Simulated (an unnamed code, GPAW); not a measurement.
**STM contrast on 1T-TiSSe monolayer**

Wanted: filled- and empty-state images of 1T-TiSSe monolayer, with its work function.

Method: unnamed-code plane waves; layer without images along its normal, relaxation of atoms and in-plane cell, in the first sound run; inputs show where later runs differ, in GPAW 26.7.0 and the unnamed code.

Most raw output is cut from this account.

## (1) The structure

The cell holds 3 atoms: 1 Se, 1 Ti and 1 S. Its edges and angles: a = 3.475 Å, b = 3.475 Å, c = 19.255 Å, α = 90.0°, β = 90.0°, γ = 120.0°. Vacuum lies along c.

Structure file:

```cif
data_structure
_symmetry_space_group_name_H-M 'P 1'
_symmetry_Int_Tables_number 1
_cell_length_a 3.4750
_cell_length_b 3.4750
_cell_length_c 19.2548
_cell_angle_alpha 90.000
_cell_angle_beta 90.000
_cell_angle_gamma 120.000
_cell_volume 201.36
loop_
_atom_site_label
_atom_site_type_symbol
_atom_site_fract_x
_atom_site_fract_y
_atom_site_fract_z
_atom_site_occupancy
Se1 Se 0.66667 0.33333 0.41548 1
Ti2 Ti 0.00000 0.00000 0.50619 1
S3 S 0.33333 0.66667 0.58452 1
```

## (2) Relaxing the atoms

The atoms are relaxed first, since the surface dipole, and with it the work function, follows the positions of the outer layers.

Input file input.yaml:

```yaml
crystal:
  lattice:
    - [3.475, 0.0, 0.0]
    - [-1.7375, 3.0094382782, 0.0]
    - [0.0, 0.0, 19.2548114519]
  atoms:
    - { symbol: Se, position: [0.6666666667, 0.3333333333, 0.4154805681] }
    - { symbol: Ti, position: [0.0, 0.0, 0.5061870938] }
    - { symbol: S, position: [0.3333333333, 0.6666666667, 0.5845194319] }
  periodic: [true, true, false]
kpoints:
  mp_grid: { grid: [9, 9, 1] }
hamiltonian:
  xc: pbe
scf:
  occupations: { method: fermi_dirac, width: 0.05 }
relax:
  f_tol: 0.01
  max_steps: 90
  cell: {}
```

The run is started by

```bash
$ dft run input.yaml --threads 4 --pin off --max-ram 8192MiB --backend cpu --events-out ev --progress --plain --runs-dir out
```

The job ended after 13 s (4 threads of Arm Neoverse V1, shared host; peak memory 0.59 GiB).

Step by step:

```
step  energy less that of the first step (eV)  largest force component (eV/Å)  volume (Å³)
   1                                   0.0000                          1.6008       316.97
   2                                  -0.1848                          0.8321       317.25
   3                                  -0.2189                          0.1720       316.86
   4                                  -0.2205                          0.0612       316.61
   5                                  -0.2207                          0.0042       316.67
  6*                                  -0.2207                          0.0042       316.67
```

Relaxation steps marked * repeat the geometry before them on a plane-wave basis chosen anew for their cell, so energy and pressure can jump there.

Forces are held to the 6 operations that the run works with; a distortion that breaks them can't arise in this run.

```
cell as run  before  after  change
      a (Å)   3.475  3.473  -0.0 %
      b (Å)   3.475  3.473  -0.0 %
```

The atoms that moved most (Å, along periodic axes as changes of fractional coordinates times the final cell, across vacuum about the mean position):

```csv
atom,dx,dy,dz,length
S3,0.000,0.000,-0.152,0.152
Se1,0.000,0.000,0.135,0.135
Ti2,0.000,0.000,0.017,0.017
```

Final coordinates:

```
Se Ti S
1.0
     3.47336    0.00000    0.00000
    -1.73668    3.00802    0.00000
     0.00000    0.00000   30.30962
Se Ti S
1 1 1
Direct
  0.66667 0.33333 0.26841
  0.00000 0.00000 0.32212
  0.33333 0.66667 0.36630
```

Numbers from this step:

* free energy: -8874.4695 eV
* smearing term TS: 0.005843 eV
* symmetry operations: 6

The relaxation lowered the energy of the cell by 0.221 eV.

## (3) Plane waves, PBE

The work function is the vacuum plateau of the electrostatic potential less the Fermi level; a dipole layer lets the two faces have plateaus of their own.

This step: GPAW, PAW setups; slab in vacuum (GPAW 26.7.0).

The cell differs from the one that the last finished run ended in (c 30.310 → 18.967 Å).

Input file run.py:

```python
import json
import numpy as np
from ase import Atoms
from ase.dft.stm import STM
from gpaw import GPAW, PW

slab = Atoms(
    ['Se', 'Ti', 'S'],
    positions=[
        [1.73668, 1.00267, 8.00000],
        [0.00000, 0.00000, 9.62787],
        [-0.00000, 2.00534, 10.96699]],
    cell=[[3.47336, 0.0, -0.0], [-1.73668, 3.00802, -0.0], [-0.0, -0.0, 18.967]],
    pbc=[True, True, False])

slab.calc = GPAW(mode=PW(400), xc='PBE', kpts={'size': (9, 9, 1), 'gamma': True},
                 occupations={'name': 'fermi-dirac', 'width': 0.05}, nbands='140%',
                 convergence={'density': 1e-05}, maxiter=200,
                 poissonsolver={'dipolelayer': 'xy'},
                 symmetry={'tolerance': 1e-3}, txt='slab.txt')
result = {}
energy = slab.get_potential_energy()
fermi = slab.calc.get_fermi_level()
v = slab.calc.get_electrostatic_potential().mean((0, 1)) - fermi
n = slab.calc.get_pseudo_density().mean((0, 1))
L = slab.cell[2, 2]
z = np.arange(len(v)) * L / len(v)
low, high = slab.positions[:, 2].min(), slab.positions[:, 2].max()
below, above = np.interp([low - 5.8, high + 5.8], z, v)
slopes = [np.interp(x, z, np.gradient(v, z)) for x in (low - 5.8, high + 5.8)]
eps = np.array([[slab.calc.get_eigenvalues(k, s) for k in range(len(slab.calc.get_ibz_k_points()))]
                for s in range(slab.calc.get_number_of_spins())]) - fermi
top, bottom = eps[eps < 0].max(), eps[eps > 0].min()
dipole = slab.get_dipole_moment()[2]
print(f'energy {energy:.4f} eV, Fermi level {fermi:.4f} eV, dipole {dipole:.5f} e A')
print(f'potential 5.8 A off the faces, from the Fermi level: lower {below:.4f} eV, upper {above:.4f} eV')
print(f'slope of the potential there: lower {slopes[0]:.5f}, upper {slopes[1]:.5f} eV/A')
print(f'nearest levels on the mesh: {top:.4f} and {bottom:.4f} eV')
print('magnetic moment', round(slab.get_magnetic_moment(), 3))
result.update(energy=energy, fermi=fermi, dipole=dipole, below=below, above=above, slopes=slopes, edges=[top, bottom],
              z=z.tolist(), v=v.tolist(), n=n.tolist(), positions=slab.positions.tolist(),
              forces=slab.get_forces(apply_constraint=False).tolist(), moments=slab.get_magnetic_moments().tolist())

# Images need the states of the whole zone, up to time reversal
slab.calc = slab.calc.fixed_density(symmetry={'point_group': False}, txt='states.txt',
                                    convergence={'bands': 'CBM+0.8'})
stm = STM(slab)
result['stm'] = []
for bias in [-0.5, 0.5]:
    height = high + 4.0
    current = stm.get_averaged_current(bias, height)
    x, y, h = stm.scan(bias, current)
    i, f = divmod(height / L * stm.ldos.shape[2], 1)
    I = abs((1 - f) * stm.ldos[:, :, int(i)] + f * stm.ldos[:, :, int(i) + 1])
    print(f'bias {bias} V: mean current at 4.0 A {current:.4e}, corrugation {np.ptp(h):.4f} A')
    result['stm'].append(dict(bias=bias, current=current, h=(h - high).tolist(), I=I.tolist()))
json.dump(result, open('result.json', 'w'))
```

The run is started by

```bash
$ OMP_NUM_THREADS=1 OPENBLAS_NUM_THREADS=1 python run.py
```

This step gave:

```yaml
dipole_along_the_normal: -0.003573 e·Å
levels_nearest_the_fermi_level_on_the_mesh: -0.3225, 0.04305 eV from the Fermi level
upper_work_function: 5.487 eV
lower_work_function: 5.423 eV
corrugation_0p5: 0.4317 Å
```

Electrostatic potential energy of an electron (without an applied field's), less the Fermi level, planar mean against z:

```csv
z (Å),"electrostatic potential energy of an electron (without an applied field's), less the Fermi level, planar mean (eV)"
0,5.46
1,5.42
2,5.42
3,5.42
4,5.42
5,5.42
6,5.30
7,2.95
8,-17.8
9,-4.95
10,-9.61
11,-15.2
12,3.83
13,5.42
14,5.48
15,5.49
16,5.49
17,5.49
18,5.49
```

The pseudo valence density, planar mean by z:

| z (Å) | pseudo valence density, planar mean (e/Å³) |
| --- | --- |
| 0.00 | 0 |
| 0.42 | 0 |
| 1.05 | 0 |
| 1.48 | 0 |
| 2.11 | 0 |
| 2.53 | 0 |
| 2.95 | 1.9e-6 |
| 3.58 | 3.1e-6 |
| 4.00 | 1.4e-5 |
| 4.64 | 1.0e-4 |
| 5.06 | 3.5e-4 |
| 5.48 | 0.00124 |
| 6.11 | 0.00837 |
| 6.53 | 0.0303 |
| 7.17 | 0.179 |
| 7.59 | 0.351 |
| 8.01 | 0.197 |
| 8.64 | 0.373 |
| 9.06 | 0.453 |
| 9.69 | 1.17 |
| 10.12 | 0.607 |
| 10.75 | 0.418 |
| 11.17 | 0.361 |
| 11.59 | 0.253 |
| 12.22 | 0.0458 |
| 12.64 | 0.0118 |
| 13.28 | 0.00155 |
| 13.70 | 4.1e-4 |
| 14.12 | 1.1e-4 |
| 14.75 | 1.6e-5 |
| 15.17 | 4.0e-6 |
| 15.81 | 1.2e-6 |
| 16.23 | 0 |
| 16.65 | 0 |
| 17.28 | 0 |
| 17.70 | 0 |
| 18.33 | 0 |
| 18.76 | 0 |

Tip height over the top atom over a1 and a2. Sample bias 0.5 V, constant current at the mean current 4.0 Å over the top atom.

Values in Å, 12 rows by 16 columns, each cell a mean:
```
3.75 3.77 3.84 3.93 3.99 4.04 4.08 4.11 4.10 4.07 4.03 3.98 3.91 3.81 3.76 3.75
3.82 3.86 3.94 4.01 4.05 4.09 4.12 4.12 4.11 4.07 4.03 3.98 3.90 3.84 3.81 3.81
3.93 3.98 4.03 4.08 4.11 4.12 4.13 4.13 4.11 4.08 4.03 3.98 3.93 3.88 3.86 3.88
3.99 4.04 4.08 4.11 4.13 4.13 4.13 4.13 4.11 4.07 4.03 3.98 3.94 3.91 3.91 3.95
4.06 4.09 4.12 4.13 4.13 4.13 4.13 4.12 4.10 4.07 4.03 3.99 3.96 3.96 3.97 4.01
4.09 4.11 4.11 4.12 4.11 4.12 4.11 4.11 4.09 4.06 4.01 3.98 3.98 3.98 4.00 4.05
4.07 4.07 4.07 4.07 4.07 4.07 4.07 4.07 4.04 4.01 4.00 4.01 4.00 3.99 4.01 4.05
4.02 4.01 4.01 4.02 4.01 4.01 4.02 4.01 3.99 4.00 4.02 4.03 4.01 3.99 3.99 4.01
3.94 3.93 3.92 3.93 3.94 3.95 3.96 3.97 3.98 4.00 4.02 4.01 3.99 3.97 3.96 3.95
3.85 3.81 3.82 3.86 3.88 3.91 3.94 3.97 3.98 3.99 3.99 3.98 3.96 3.93 3.90 3.88
3.76 3.75 3.80 3.84 3.87 3.92 3.97 4.00 4.03 4.03 4.01 3.98 3.95 3.89 3.85 3.82
3.71 3.74 3.80 3.86 3.92 3.98 4.02 4.06 4.08 4.07 4.03 3.98 3.93 3.87 3.81 3.75
```
Columns: a1 from 0 to 0.944; rows upwards: a2 from 0 to 0.944.

Local density of states summed over the bias window over a1 and a2. Sample bias 0.5 V, constant height 4.0 Å over the top atom.

Ten even steps from '0' (0.33 × 1e-6 arbitrary) to '9' (1.11 × 1e-6 arbitrary):
```
001245678876542100
113456778776543110
224567888876542211
245678999876542212
456789999876543223
567899999876543334
677899998776544445
788899988876444446
887888878865444456
777777777654454456
666666666545555456
555555554445554445
444444444455554444
223223344445444433
211222344444444322
101112344555443211
000123456666543210
001224567876542210
```
Columns: a1 from 0 to 0.944; rows upwards: a2 from 0 to 0.944.

The potential is flat to 5.3e-5 eV/Å where it is read, so the vacuum is wide enough. The geometry is the other program's minimum; here the largest force on a free atom is 0.048 eV/Å. At -0.5 V the search found no usable constant-current contour near the set height, so the printed corrugation is no image; it is left out.

## (4) A second plane-wave code

A second program with its own datasets checks the number independently.

This step: unnamed-code plane waves; slab in vacuum with a dipole correction (unnamed code).

Input file input.yaml:

```yaml
crystal:
  lattice:
    - [3.4733568627, 0.0, 0.0]
    - [-1.7366784313, 3.0080152795, 0.0]
    - [0.0, 0.0, 30.309622901]
  atoms:
    - { symbol: Se, position: [0.6666666667, 0.3333333333, 0.2684128866] }
    - { symbol: Ti, position: [0.0, 0.0, 0.3221210317] }
    - { symbol: S, position: [0.3333333333, 0.6666666667, 0.366302417] }
kpoints:
  mp_grid: { grid: [9, 9, 1] }
hamiltonian:
  xc: pbe
scf:
  occupations: { method: fermi_dirac, width: 0.05 }
efield:
  axis: 3
  dipole_correction: true
  ramp_width: 0.05
output:
  forces: true
  band_densities: [{ e_range: [-0.5, 0] }, { e_range: [0, 0.5] }]
  write_potential: true
  write_density: true
  volumetric_format: npy
```

The run is started by

```bash
$ dft run input.yaml --threads 4 --pin off --max-ram 8192MiB --backend cpu --events-out ev --progress --plain --runs-dir out
```

Elapsed: 3 s, on 4 threads; peak memory 0.59 GiB; 11 s of CPU time.

This step gave:

```
upper work function             : 5.489 eV
lower work function             : 5.422 eV
dipole along the normal         : -0.003885 e·Å
dipole field                    : -0.002220 V/Å
vacuum level above              : 2.798 eV
vacuum level below              : 2.731 eV
decay e range -0.5 0            : 2.323 Å⁻¹
apparent barrier e range -0.5 0 : 20.55 eV, hbar² kappa² / 2m (holds the in-plane momentum too)
corrugation e range 0 0.5 4     : 0.4561 Å
decay e range 0 0.5             : 1.366 Å⁻¹
apparent barrier e range 0 0.5  : 7.110 eV, hbar² kappa² / 2m (holds the in-plane momentum too)
```

The electrostatic potential energy of an electron (with the applied field's), less the Fermi level, planar mean by z:

```
z (Å)  electrostatic potential energy of an electron (with the applied field's), less the Fermi level, planar mean (eV)
    0                                                                                                              5.42
    1                                                                                                              5.42
    2                                                                                                              5.42
    3                                                                                                              5.42
    4                                                                                                              5.42
    5                                                                                                              5.42
    6                                                                                                              5.34
    7                                                                                                              3.78
    8                                                                                                             -3.40
    9                                                                                                             -4.58
   10                                                                                                             -8.56
   11                                                                                                             -6.70
   12                                                                                                              2.86
   13                                                                                                              5.38
   14                                                                                                              5.48
   15                                                                                                              5.49
   16                                                                                                              5.49
   17                                                                                                              5.49
   18                                                                                                              5.49
   19                                                                                                              5.49
   20                                                                                                              5.49
   21                                                                                                              5.49
   22                                                                                                              5.49
   23                                                                                                              5.49
   24                                                                                                              5.49
   25                                                                                                              5.45
   26                                                                                                              5.42
   27                                                                                                              5.42
   28                                                                                                              5.42
   29                                                                                                              5.42
   30                                                                                                              5.42
```

Table of valence density, planar mean by z:

```
z (Å)  valence density, planar mean (e/Å³)
    4                               1.0e-5
    5                               2.1e-4
    6                              0.00401
    7                               0.0810
    8                                 1.64
    9                                0.356
   10                                0.966
   11                                0.400
   12                                0.134
   13                              0.00597
   14                               2.4e-4
   15                               1.1e-5
```

E_range_-0.5_0. Planar mean of the window's density against height over the top atom:

| height over the top atom (Å) | planar mean of the window's density (e/Å³) |
| --- | --- |
| 1.50 | 2.6e-5 |
| 1.90 | 4.6e-6 |
| 2.10 | 1.9e-6 |
| 2.50 | 3.2e-7 |
| 2.70 | 1.3e-7 |
| 3.10 | 2.1e-8 |
| 3.30 | 8.2e-9 |
| 3.70 | 1.3e-9 |
| 3.90 | 5.1e-10 |
| 4.30 | 7.9e-11 |
| 4.50 | 3.1e-11 |
| 4.90 | 4.8e-12 |
| 5.10 | 1.9e-12 |
| 5.50 | 2.9e-13 |
| 5.70 | 1.1e-13 |
| 6.10 | 1.8e-14 |
| 6.30 | 6.9e-15 |
| 6.70 | 1.1e-15 |
| 6.90 | 4.1e-16 |
| 7.30 | 6.8e-17 |
| 7.50 | 2.7e-17 |
| 7.90 | 6.8e-18 |

(Part 1 of 2 ends here.)

[Logs are printed without paths, hosts, clocks, repeated set-up lines and the standing remarks that a program may print on its own settings, such as how far it seeks lower states.]

[Hosts, paths, dates, database ids (printed as entryN), source tags and the programs' standing remarks are cut or masked in the printed files.]
